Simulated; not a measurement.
# The Bi2Te2Se quintuple layer monolayer under a gate

Aim: charge, voltage and capacitance of the Bi2Te2Se quintuple layer monolayer in a field-effect set-up.

Main program and level: unnamed code; plane-wave DFT, PBE-D3(BJ), built-in PAW.

**1. Starting point**

The cell holds 5 atoms: 2 Te, 2 Bi and 1 Se. Cell: a = 4.350 Å, b = 4.350 Å, c = 45.400 Å, α = 90.0°, β = 90.0°, γ = 120.0°. Vacuum lies along c.

**2. Relaxing the slab**

The starting cell is a guess, so the in-plane lattice and the atoms are relaxed first, with the slab cut off from its images along the normal.

input.yaml reads:

```yaml
crystal:
  lattice:
    - [4.35, 0.0, 0.0]
    - [-2.175, 3.7672105065, 0.0]
    - [0.0, 0.0, 45.4000000022]
  atoms:
    - { symbol: Te, position: [0.3333333333, 0.6666666667, 0.4207048458] }
    - { symbol: Bi, position: [0.6666666667, 0.3333333333, 0.4570484581] }
    - { symbol: Se, position: [0.0, 0.0, 0.5] }
    - { symbol: Bi, position: [0.3333333333, 0.6666666667, 0.5429515419] }
    - { symbol: Te, position: [0.6666666667, 0.3333333333, 0.5792951542] }
  periodic: [true, true, false]
kpoints:
  mp_grid: { grid: [12, 12, 1] }
hamiltonian:
  xc: pbe
  dispersion: d3bj
scf:
  occupations: { method: fermi_dirac, width: 0.05 }
  convergence: { dr2_threshold: 1.0e-09 }
relax:
  f_tol: 0.004
  max_steps: 90
  cell: {}
output:
  write_potential: true
  write_density: true
  volumetric_format: npy
```

On the command line:

```bash
dft run input.yaml --threads 4 --pin off --max-ram 16384MiB --backend cpu --events-out ev --progress --plain --runs-dir out
```

Numbers of over 12 decimals in the logs are rounded to 6 here.

Log:

```text
Warning: relax.cell: scf.convergence.dr2_threshold = 1e-9 eV is looser than the 1.69010275792e-10 eV advised for a relaxation that steers and ends on the stress (1e-10 eV for each atom of the cell: 5, times the square of relax.cell.stress_2d_tol = 0.05 N/m over 17.2 Å (the atoms' height at the walk's start and 5 Å past either face), 2.907e-2 GPa, over a crystal's default 0.05). What an SCF threshold leaves in a stress goes as its square root, and in the free energy as the threshold itself, and one threshold admits the most on a small cell: [figures from the program's tests cut] Set scf.convergence.dr2_threshold to 1.69010275792e-10 eV or tighter. [rest of the remark cut]
Engine: dft, aarch64-unknown-linux-gnu
Pseudopotentials: kind: paw
Pseudopotential: Te, paw, valence charge 16, recommended cutoff 420 eV (normal), Te.paw
Pseudopotential: Bi, paw, valence charge 15, recommended cutoff 420 eV (normal), Bi.paw
Pseudopotential: Se, paw, valence charge 16, recommended cutoff 420 eV (normal), Se.paw
Functional definition: PBE
  parameter kappa = 0.804
  parameter beta = 0.066725
  exchange = pbe_x(kappa = kappa, mu = beta*pi^2/3)
  correlation = pbe_c(beta = beta)
Crystal: 5 atoms, lattice volume = 743.986 Å³
Basis set: ecut = 420 eV, 14629 PW (Γ), exchange–correlation on 60×60×640 points (8 copies of the dense FFT grid, shifted against one another)
Bands: 47, of which v1, the nominal top of the filled ones, is band 39 counted from 1 (38 counted from 0)
Symmetry: 12 space group operations
Space group: P-3m1 (ITA 164), of the structure as read, at distance tolerance 9.1e-5 Å
k-points: 19 of 144
Non-local potential: Te, projectors of the file, l = 0: 2, l = 1: 2, l = 2: 2, l = 3: 2
Non-local potential: Bi, projectors of the file, l = 0: 2, l = 1: 2, l = 2: 2, l = 3: 2
Non-local potential: Se, projectors of the file, l = 0: 2, l = 1: 2, l = 2: 3, l = 3: 1
PAW form: soft (Blöchl's): semilocal exchange-correlation on the pseudo side does not see the compensation charge
PAW one-centre angular grid: Te, 590 points (default); XC on 64 Gauss nodes
PAW one-centre angular grid: Bi, 590 points (default); XC on 64 Gauss nodes
PAW one-centre angular grid: Se, 590 points (default); XC on 64 Gauss nodes
Initial density: superposition of atomic densities (neutral atoms: chi_scale 0, normalization atom), corrected by the library's trained network
Initial wavefunctions: pseudopotential atomic-orbital guess
Functional: x = pbe(κ = 0.804, μ = 0.219515), c = pbe(β = 0.066725)
SCF iter   1: F=—  HF=-44225.164044 eV  |F-HF|=—  |Δ(HF+E_count)|=         —  Δρ=6.69e-4  dr2=2.87e-2  ethr=1.77e-3  ⟨swp⟩=20.5  Hψ=5885  notcnv=0
preconditioner: auto → Resta (q_TF=auto, 1.873 Å⁻¹)  ε∞=1.7  [insulator: Δε(μ)=0.729 eV  Ē_g=8.519 eV  σ=0.050 eV  W_gap=1.00  n_scr=104 (ndim 8)  ℏωp=7.2 eV  f_vac=0.755  D(μ)=0.00/eV (n_scr^D=0)  ε∞_Penn≈1.7  vacuum switching on, ρ_ref=5.3e-3 e/Å³]
SCF iter   2: F=—  HF=-44225.171572 eV  |F-HF|=—  |Δ(HF+E_count)|=   7.53e-3  Δρ=1.09e-3  dr2=8.78e-2  ethr=3.68e-5  ⟨swp⟩=4.2  Hψ=2230  notcnv=0  defer=29
SCF iter   3: F=—  HF=-44225.162594 eV  |F-HF|=—  |Δ(HF+E_count)|=   8.98e-3  Δρ=2.21e-4  dr2=9.39e-4  ethr=3.68e-5  ⟨swp⟩=2.7  Hψ=1191  notcnv=0  defer=29
SCF iter   4: F=—  HF=-44225.163371 eV  |F-HF|=—  |Δ(HF+E_count)|=   7.77e-4  Δρ=1.15e-4  dr2=1.22e-4  ethr=1.20e-6  ⟨swp⟩=3.0  Hψ=1631  notcnv=0  defer=29
SCF iter   5: F=—  HF=-44225.163520 eV  |F-HF|=—  |Δ(HF+E_count)|=   1.49e-4  Δρ=4.60e-5  dr2=1.35e-5  ethr=1.56e-7  ⟨swp⟩=3.9  Hψ=1782  notcnv=0  defer=29
SCF iter   6: F=—  HF=-44225.163566 eV  |F-HF|=—  |Δ(HF+E_count)|=   4.58e-5  Δρ=1.15e-5  dr2=2.40e-6  ethr=1.73e-8  ⟨swp⟩=3.4  Hψ=1825  notcnv=0  defer=29
SCF iter   7: F=—  HF=-44225.163723 eV  |F-HF|=—  |Δ(HF+E_count)|=   1.58e-4  Δρ=3.70e-6  dr2=1.07e-7  ethr=3.08e-9  ⟨swp⟩=3.2  Hψ=1823  notcnv=0  defer=29
SCF iter   8: F=—  HF=-44225.163724 eV  |F-HF|=—  |Δ(HF+E_count)|=   3.17e-7  Δρ=1.09e-6  dr2=7.46e-9  ethr=1.37e-10  ⟨swp⟩=2.9  Hψ=1543  notcnv=0  defer=29
SCF iter   9: F=-44225.163724 eV  HF=-44225.163724 eV  |F-HF|=3.26e-9  |Δ(HF+E_count)|=   3.98e-8  Δρ=2.21e-7  dr2=3.37e-10  ethr=1.28e-12  ⟨swp⟩=12.5  Hψ=6738  notcnv=0
SCF 1 converged in 9 iterations: F = -44225.163724 eV  dr2 = 3.37e-10
  greatest PAW one-centre occupation: 1.000 electrons in one spin orbital (limit 2), on the Se atom at site 2 (counted from 0), in its partial waves of l = 2
relax step   1: F+E_penalty+E_count = -44225.16372370 eV  Δ(F+E_penalty+E_count) = +0.000e0 eV  max|allowed force component| = 9.965e-1 eV/Å  Δτ_max = 0.0000 Å  P = -0.842 N/m  Ω = 743.986 Å³  fix = [c, alpha, beta]  reactions: c -0.000 N/m  (9 SCF iters, accepted)
Crystal: 5 atoms, lattice volume = 728.642 Å³
Basis set: ecut = 420 eV, 14185 PW (Γ), exchange–correlation on 60×60×640 points (8 copies of the dense FFT grid, shifted against one another)
Initial density: handed on by an earlier stage of this run
Initial wavefunctions: those handed on with the density
iter 1 solved again at ethr=1.01e-3 eV; its pass at ethr=3.10e-3 eV (dr2=7.88e-1 eV) is discarded
SCF iter   1: F=—  HF=-44225.294767 eV  |F-HF|=—  |Δ(HF+E_count)|=         —  Δρ=3.10e-3  dr2=7.83e-1  ethr=1.01e-3  ⟨swp⟩=2.4  Hψ=5150  notcnv=0
preconditioner: auto → Resta (q_TF=auto, 1.880 Å⁻¹)  ε∞=1.7  [insulator: Δε(μ)=0.969 eV  Ē_g=8.509 eV  σ=0.050 eV  W_gap=1.00  n_scr=104 (ndim 8)  ℏωp=7.3 eV  f_vac=0.754  D(μ)=0.00/eV (n_scr^D=0)  ε∞_Penn≈1.7  vacuum switching on, ρ_ref=5.3e-3 e/Å³]
SCF iter   2: F=—  HF=-44225.512070 eV  |F-HF|=—  |Δ(HF+E_count)|=   2.17e-1  Δρ=6.77e-3  dr2=3.49e0  ethr=1.00e-3  ⟨swp⟩=5.8  Hψ=2220  notcnv=0  defer=14  recentre
SCF iter   3: F=—  HF=-44225.215201 eV  |F-HF|=—  |Δ(HF+E_count)|=   2.97e-1  Δρ=1.60e-3  dr2=1.07e-1  ethr=1.00e-3  ⟨swp⟩=4.5  Hψ=1540  notcnv=0  defer=28
SCF iter   4: F=—  HF=-44225.199881 eV  |F-HF|=—  |Δ(HF+E_count)|=   1.53e-2  Δρ=5.98e-4  dr2=3.09e-3  ethr=1.37e-4  ⟨swp⟩=3.5  Hψ=1441  notcnv=0  defer=28
SCF iter   5: F=—  HF=-44225.199860 eV  |F-HF|=—  |Δ(HF+E_count)|=   2.10e-5  Δρ=1.53e-4  dr2=1.43e-4  ethr=3.96e-6  ⟨swp⟩=3.0  Hψ=1434  notcnv=0  defer=28
SCF iter   6: F=—  HF=-44225.199962 eV  |F-HF|=—  |Δ(HF+E_count)|=   1.02e-4  Δρ=4.96e-5  dr2=1.24e-5  ethr=1.84e-7  ⟨swp⟩=3.0  Hψ=1699  notcnv=0  defer=28
SCF iter   7: F=—  HF=-44225.199987 eV  |F-HF|=—  |Δ(HF+E_count)|=   2.53e-5  Δρ=1.56e-5  dr2=2.03e-6  ethr=1.60e-8  ⟨swp⟩=3.1  Hψ=1753  notcnv=0  defer=28
SCF iter   8: F=—  HF=-44225.200143 eV  |F-HF|=—  |Δ(HF+E_count)|=   1.55e-4  Δρ=3.15e-6  dr2=7.42e-8  ethr=2.60e-9  ⟨swp⟩=2.5  Hψ=1640  notcnv=0  defer=28
[...]
SCF iter   3: F=—  HF=-44225.298871 eV  |F-HF|=—  |Δ(HF+E_count)|=   5.12e-2  Δρ=7.18e-4  dr2=1.76e-2  ethr=1.99e-4  ⟨swp⟩=4.3  Hψ=1556  notcnv=0  defer=27
SCF iter   4: F=—  HF=-44225.295862 eV  |F-HF|=—  |Δ(HF+E_count)|=   3.01e-3  Δρ=2.34e-4  dr2=4.14e-4  ethr=2.25e-5  ⟨swp⟩=2.9  Hψ=1225  notcnv=0  defer=27
SCF iter   5: F=—  HF=-44225.295862 eV  |F-HF|=—  |Δ(HF+E_count)|=   5.06e-7  Δρ=5.09e-5  dr2=2.73e-5  ethr=5.30e-7  ⟨swp⟩=3.0  Hψ=1475  notcnv=0  defer=27
SCF iter   6: F=—  HF=-44225.295857 eV  |F-HF|=—  |Δ(HF+E_count)|=   4.63e-6  Δρ=2.08e-5  dr2=5.41e-6  ethr=3.50e-8  ⟨swp⟩=2.9  Hψ=1758  notcnv=0  defer=27
SCF iter   7: F=—  HF=-44225.296015 eV  |F-HF|=—  |Δ(HF+E_count)|=   1.58e-4  Δρ=6.09e-6  dr2=5.41e-7  ethr=6.94e-9  ⟨swp⟩=2.9  Hψ=1793  notcnv=0  defer=27
SCF iter   8: F=—  HF=-44225.296016 eV  |F-HF|=—  |Δ(HF+E_count)|=   1.32e-7  Δρ=1.25e-6  dr2=1.31e-8  ethr=6.93e-10  ⟨swp⟩=3.1  Hψ=1357  notcnv=0  defer=27
SCF iter   9: F=-44225.296016 eV  HF=-44225.296016 eV  |F-HF|=1.50e-9  |Δ(HF+E_count)|=   1.64e-8  Δρ=3.68e-7  dr2=6.16e-10  ethr=1.28e-12  ⟨swp⟩=10.3  Hψ=7572  notcnv=0
SCF 3 converged in 9 iterations: F = -44225.296016 eV  dr2 = 6.16e-10
relax step   3: F+E_penalty+E_count = -44225.29601563 eV  Δ(F+E_penalty+E_count) = -9.587e-2 eV  max|allowed force component| = 3.250e-2 eV/Å  Δτ_max = 0.0876 Å  P = -0.658 N/m  Ω = 728.264 Å³  energy of the carried Pulay correction = +5.639e-4 eV  fix = [c, alpha, beta]  reactions: c -0.000 N/m  (9 SCF iters, accepted)
[...]
relax step   4: F+E_penalty+E_count = -44225.29987015 eV  Δ(F+E_penalty+E_count) = -3.855e-3 eV  max|allowed force component| = 1.324e-2 eV/Å  Δτ_max = 0.0102 Å  P = -0.241 N/m  Ω = 721.776 Å³  energy of the carried Pulay correction = +8.001e-4 eV  fix = [c, alpha, beta]  reactions: c -0.000 N/m  (8 SCF iters, accepted)
[...]
relax step   5: F+E_penalty+E_count = -44225.30063987 eV  Δ(F+E_penalty+E_count) = -7.697e-4 eV  max|allowed force component| = 6.073e-4 eV/Å  Δτ_max = 0.0074 Å  P = +0.004 N/m  Ω = 717.728 Å³  energy of the carried Pulay correction = +9.486e-4 eV  fix = [c, alpha, beta]  reactions: c +0.000 N/m  (7 SCF iters, accepted)
Initial wavefunctions: pseudopotential atomic-orbital guess (no wavefunctions were taken with the density)
iter 1 solved again at ethr=2.06e-6 eV; its pass at ethr=3.10e-3 eV (dr2=1.60e-3 eV) is discarded
SCF iter   1: F=—  HF=-44225.299933 eV  |F-HF|=—  |Δ(HF+E_count)|=         —  Δρ=1.96e-5  dr2=5.09e-7  ethr=2.06e-6  ⟨swp⟩=5.1  Hψ=8658  notcnv=0
eigensolver tolerance schedule: the retry pair's looser diagonalisation over-reported the residual by 3152.20 of it (diagonalisation noise at an unbounded share of the residual, at the tolerance the schedule requests for it); recorded, not acted on — ethr = c·dr2/N_el stays at c = 1.0e-1
preconditioner: auto → Resta (q_TF=auto, 1.885 Å⁻¹)  ε∞=1.7  [insulator: Δε(μ)=0.926 eV  Ē_g=8.601 eV  σ=0.050 eV  W_gap=1.00  n_scr=92 (ndim 8)  ℏωp=7.3 eV  f_vac=0.754  D(μ)=0.00/eV (n_scr^D=0)  ε∞_Penn≈1.7  vacuum switching on, ρ_ref=5.4e-3 e/Å³]
SCF iter   2: F=—  HF=-44225.299688 eV  |F-HF|=—  |Δ(HF+E_count)|=   2.45e-4  Δρ=9.09e-6  dr2=1.08e-7  ethr=6.52e-10  ⟨swp⟩=5.5  Hψ=2989  notcnv=0
SCF iter   3: F=—  HF=-44225.299688 eV  |F-HF|=—  |Δ(HF+E_count)|=   1.69e-7  Δρ=2.26e-6  dr2=8.17e-8  ethr=1.39e-10  ⟨swp⟩=3.0  Hψ=1583  notcnv=0
SCF iter   4: F=—  HF=-44225.299688 eV  |F-HF|=—  |Δ(HF+E_count)|=   2.82e-9  Δρ=1.45e-6  dr2=8.93e-8  ethr=1.05e-10  ⟨swp⟩=2.7  Hψ=1177  notcnv=0
SCF iter   5: F=—  HF=-44225.299688 eV  |F-HF|=—  |Δ(HF+E_count)|=   6.43e-9  Δρ=6.27e-7  dr2=3.76e-9  ethr=1.05e-10  ⟨swp⟩=1.6  Hψ=995  notcnv=0
SCF iter   6: F=-44225.299688 eV  HF=-44225.299688 eV  |F-HF|=1.75e-10  |Δ(HF+E_count)|=  3.71e-10  Δρ=2.16e-7  dr2=2.63e-10  ethr=1.28e-12  ⟨swp⟩=14.1  Hψ=7520  notcnv=0
SCF 6 converged in 6 iterations: F = -44225.299688 eV  dr2 = 2.63e-10
relax step   6: F+E_penalty+E_count = -44225.29968840 eV  Δ(F+E_penalty+E_count) = +9.515e-4 eV  max|allowed force component| = 5.478e-4 eV/Å  Δτ_max = 0.0000 Å  P = +0.004 N/m  Ω = 717.728 Å³  fix = [c, alpha, beta]  reactions: c +0.000 N/m  stress off target by 4.22e-3 N/m on what of the cell is left free  SCF on the basis re-selected at this cell (its energy is not comparable with the rows above)  (6 SCF iters)
basis re-selected at this cell: Δ(F+E_penalty+E_count) = +9.515e-4 eV, ΔP = -0.000 N/m vs the last step (what re-selecting the basis moved, of the pressure what is left beyond the Pulay correction that the steps carried, after the strain that the cell walked since its last selection, with what the two solves' SCF thresholds leave and, on support functions, any second-order correction that the steps lacked; it is no m [...]
WARN: The output density's exchange-correlation potential varies sharply where the density is thin. Do not read a vacuum level from v_tot or v_xc, or from such a field of the output density. On a cell that repeats whose density bears no net charge and no dipole along the vacuum's axis use v_es (v_loc + v_h of the components); under efield.dipole_correction with no amplitude use v_es + v_field, which holds any externa [...]
SCF converged after 6 iterations
Free energy (F): -44225.299688 eV
Harris-Foulkes:  -44225.299688 eV  (|F-HF|=1.75e-10)
Internal energy: -44225.299683 eV  (E = F + TS)
E sigma→0 (E₀):  -44225.299686 eV
Entropy (-TS):   -0.000005 eV (-0.001 meV/atom)
Fermi energy:    -4.851670 eV
--- Per-component energies (eV) ---
  E_band       = -2199.632848
  E_kinetic    = 1081.604733
  E_local      = -297365.516438  (includes V_loc(G=0)·N_el)
  E_nonlocal   = -93.273416
  E_hartree    = 147942.803480
  E_xc         = -656.237834
  E_vxc        = -595.560648  (∫ρ·V_xc dr)
  E_paw        = -32561.330229  (= ΣΔE_a)
  E_vpaw       = -1112.488274  (= ΣTr[D̂ρ^β])
  E_aug_tail   = -0.001827  (compensation charges beyond the density's cutoff)
  E_ewald      = 137428.383111
  E_disp       = -1.731264  (pairwise vdW)
  E_smearing   = -0.000005  (= −TS)
  E_closure    = 0.000000  (closes the sum)
  Σ components = -44225.299688   (vs F -44225.299688, Δ=0.00e0)
--- Forces (eV/Å), atoms counted from 1 ---
  atom   1  Te     0.00000000    -0.00000000     0.00042142
  atom   2  Bi    -0.00000000    -0.00000000    -0.00054785
  atom   3  Se     0.00000000     0.00000000     0.00000000
  atom   4  Bi    -0.00000000     0.00000000     0.00054785
  atom   5  Te     0.00000000     0.00000000    -0.00042142
  max |Σ_I F_I| component: 6.36e-18 eV/Å
--- 2D stress c σ (N/m, compression-positive) ---
        0.004215      -0.000000      -0.000000
       -0.000000       0.004215      -0.000000
       -0.000000      -0.000000       0.000000
  P = ½ c Tr σ = 0.0042 N/m
--- Band table (eV; the first three rows and the last of 19) ---
  k-point 0: bands = [... 35 lower, -6.0157, -5.7797, -5.7203, -5.7203, -4.4549, -3.6032, -3.6032, -2.8801, ... 4 higher]
  k-point 1: bands = [... 35 lower, -6.1044, -5.9807, -5.7361, -5.3805, -4.0603, -3.6025, -3.4847, -2.7871, ... 4 higher]
  k-point 2: bands = [... 35 lower, -6.3615, -5.7938, -5.7780, -5.5566, -3.8628, -3.2258, -3.0855, -2.5446, ... 4 higher]
  k-point 18: bands = [... 35 lower, -7.6061, -6.6993, -5.8560, -5.8560, -3.5104, -2.4521, -2.4521, -1.6165, ... 4 higher]
  the weakly bound empty levels are not read free of the cell's end (no_gap_told)
--- Relaxed structure (5 steps of the walk, 5 accepted, 1 SCFs on fresh bases) ---
  F+E_penalty+E_count = -44225.29968840 eV   max|allowed force component| = 5.478e-4 eV/Å   (the final SCF, on the basis selected at the relaxed cell)
  cell:  # Å, volume = 717.7277 Å³
    - [4.272545, 0, 0]
    - [-2.136272, 3.700132, 0]
    - [0, 0, 45.4000000022]
  atoms:
    - { symbol: Te, position: [0.333333, 0.666667, 0.419990] }
    - { symbol: Bi, position: [0.666667, 0.333333, 0.459195] }
    - { symbol: Se, position: [0, 0, 0.5] }
    - { symbol: Bi, position: [0.333333, 0.666667, 0.540805] }
    - { symbol: Te, position: [0.666667, 0.333333, 0.580010] }
```

It took 70 s on 4 threads of Arm Neoverse V1, shared host; peak memory 1.5 GiB.

The steps of the relaxation:

```tsv
step	energy less that of the first step (eV)	largest force component (eV/Å)	volume (Å³)
1	0.0000	0.9965	743.99
2	-0.0364	0.9364	728.64
3	-0.1323	0.0325	728.26
4	-0.1361	0.0132	721.78
5	-0.1369	0.0006	717.73
6*	-0.1360	0.0005	717.73
```

Relaxation steps marked * repeat the geometry before them on a plane-wave basis chosen anew for their cell, so energy and pressure can jump there.

Forces are held to the 12 operations that the run works with; a distortion that breaks them can't arise in this run.

```tsv
cell as run	before	after	change
a (Å)	4.350	4.273	-1.8 %
b (Å)	4.350	4.273	-1.8 %
```

The atoms that moved most (Å, along periodic axes as changes of fractional coordinates times the final cell, across vacuum about the mean position):

```tsv
atom	dx	dy	dz	length
Bi4	0.000	0.000	-0.097	0.097
Bi2	0.000	0.000	0.097	0.097
Te1	0.000	0.000	-0.032	0.032
Te5	0.000	0.000	0.032	0.032
```

Final coordinates:

```cif
data_structure
_symmetry_space_group_name_H-M 'P 1'
_symmetry_Int_Tables_number 1
_cell_length_a 4.2725
_cell_length_b 4.2725
_cell_length_c 45.4000
_cell_angle_alpha 90.000
_cell_angle_beta 90.000
_cell_angle_gamma 120.000
_cell_volume 717.73
loop_
_atom_site_label
_atom_site_type_symbol
_atom_site_fract_x
_atom_site_fract_y
_atom_site_fract_z
_atom_site_occupancy
Te1 Te 0.33333 0.66667 0.41999 1
Bi2 Bi 0.66667 0.33333 0.45920 1
Se3 Se 0.00000 0.00000 0.50000 1
Bi4 Bi 0.33333 0.66667 0.54080 1
Te5 Te 0.66667 0.33333 0.58001 1
```

The lattice constant a goes from 4.350 to 4.273 Å.

[end of part 1 of 3]

[Logs are printed without paths, hosts, clocks, repeated set-up lines and the standing remarks that a program may print on its own settings, such as how far it seeks lower states.]

[Hosts, paths, dates, database ids (printed as entryN), source tags and the programs' standing remarks are cut or masked in the printed files.]

[Maps of the electrostatic potential energy from the program leave out the sawtooth potential of an applied field or a dipole correction, so their vacuum need not be flat; planar profiles and work functions include it.]
